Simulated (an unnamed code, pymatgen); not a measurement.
# Powder pattern of NbSn₃Se₄

```
sample
1.0
    6.5407086400     0.0000000000     0.0000000000
    0.0000000000     6.5407086400     0.0000000000
    0.0000000000     0.0000000000     6.5407086400
Sn Nb Se
3 1 4
Direct
0.00000000 0.50000000 0.50000000
0.50000000 0.00000000 0.50000000
0.50000000 0.50000000 0.00000000
0.00000000 0.00000000 0.00000000
0.21768000 0.21768000 0.21768000
0.21768000 0.78232000 0.78232000
0.78232000 0.21768000 0.78232000
0.78232000 0.78232000 0.21768000
```

The structure is made up (other elements in a known structure type) and was relaxed with DFT (PBE) in that symmetry; it need not be stable.

Q: Which lines appear with neutrons of λ = 2.41 Å between 10° and 115°, and how strong are they (all lines; no thermal factor)?

| 2θ (°) | d (Å) | I | hkl |
| --- | --- | --- | --- |
| 21.233 | 6.5407 | 6.6 | 100 |
| 30.204 | 4.6250 | 0.6 | 110 |
| 37.217 | 3.7763 | 90.9 | 111 |
| 43.242 | 3.2704 | 0.4 | 200 |
| 48.655 | 2.9251 | 2.8 | 210 |
| 53.651 | 2.6702 | 13.5 | 211 |
| 62.810 | 2.3125 | 100.0 | 220 |
| 67.104 | 2.1802 | 9.1 | 300, 221 |
| 71.266 | 2.0684 | 0.5 | 310 |
| 75.327 | 1.9721 | 71.0 | 311 |
| 79.315 | 1.8881 | 0.1 | 222 |
| 83.250 | 1.8141 | 15.7 | 320 |
| 87.154 | 1.7481 | 11.7 | 321 |
| 94.940 | 1.6352 | 25.9 | 400 |
| 98.858 | 1.5864 | 11.4 | 322, 410 |
| 102.819 | 1.5417 | 24.6 | 411, 330 |
| 106.843 | 1.5005 | 52.9 | 331 |
| 110.955 | 1.4625 | 1.4 | 420 |

The strongest lines are 220 at 62.81°, 111 at 37.22° and 311 at 75.33°. These are simulated lines (pymatgen; kinematic powder neutron diffraction, constant wavelength, bound coherent scattering lengths of natural elements, Lorentz factor 1/(sin² θ cos θ), nuclear scattering alone).

Intensity goes as |F|² × multiplicity × Lorentz factor, with F = Σ b exp(−B s²) × Σ exp 2πi(hx + ky + lz) over the elements, s = sin θ/λ (b in fm):

| hkl | s (Å⁻¹) | Sn: b·T × phase sum | Nb: b·T × phase sum | Se: b·T × phase sum | abs F | m | L | I |
| --- | --- | --- | --- | --- | --- | --- | --- | --- |
| 220 | 0.216 | 6.22 × (3.00) | 7.05 × (1.00) | 7.97 × (3.38) | 52.6 | 12 | 4.3 | 100.0 |
| 111 | 0.132 | 6.22 × (3.00) | 7.05 × (1.00) | 7.97 × (0.03-3.76i) | 39.7 | 8 | 10.4 | 90.9 |
| 310 | 0.242 | 6.22 × (-1.00) | 7.05 × (1.00) | 7.97 × (-0.46) | 2.9 | 24 | 3.6 | 0.5 |

For 220, |F| is 91 % of what all atoms in phase would give; for 310 it is 5 %.

Run times and hardware (NbSn3Se4), all on 4 threads of Arm Neoverse V1, shared host:

| program | run | level | atoms | k-mesh | cutoff | wall time |
| --- | --- | --- | --- | --- | --- | --- |
| pymatgen | neutron powder pattern | – | – | – | – | 1.6 s |
| unnamed code | cell relaxation | PBE | 8 | 4×4×4 | 420 eV | 31 s |

[Logs are printed without paths, hosts, clocks, repeated set-up lines and the standing remarks that a program may print on its own settings, such as how far it seeks lower states.]

[A formula made up here can match a known compound.]
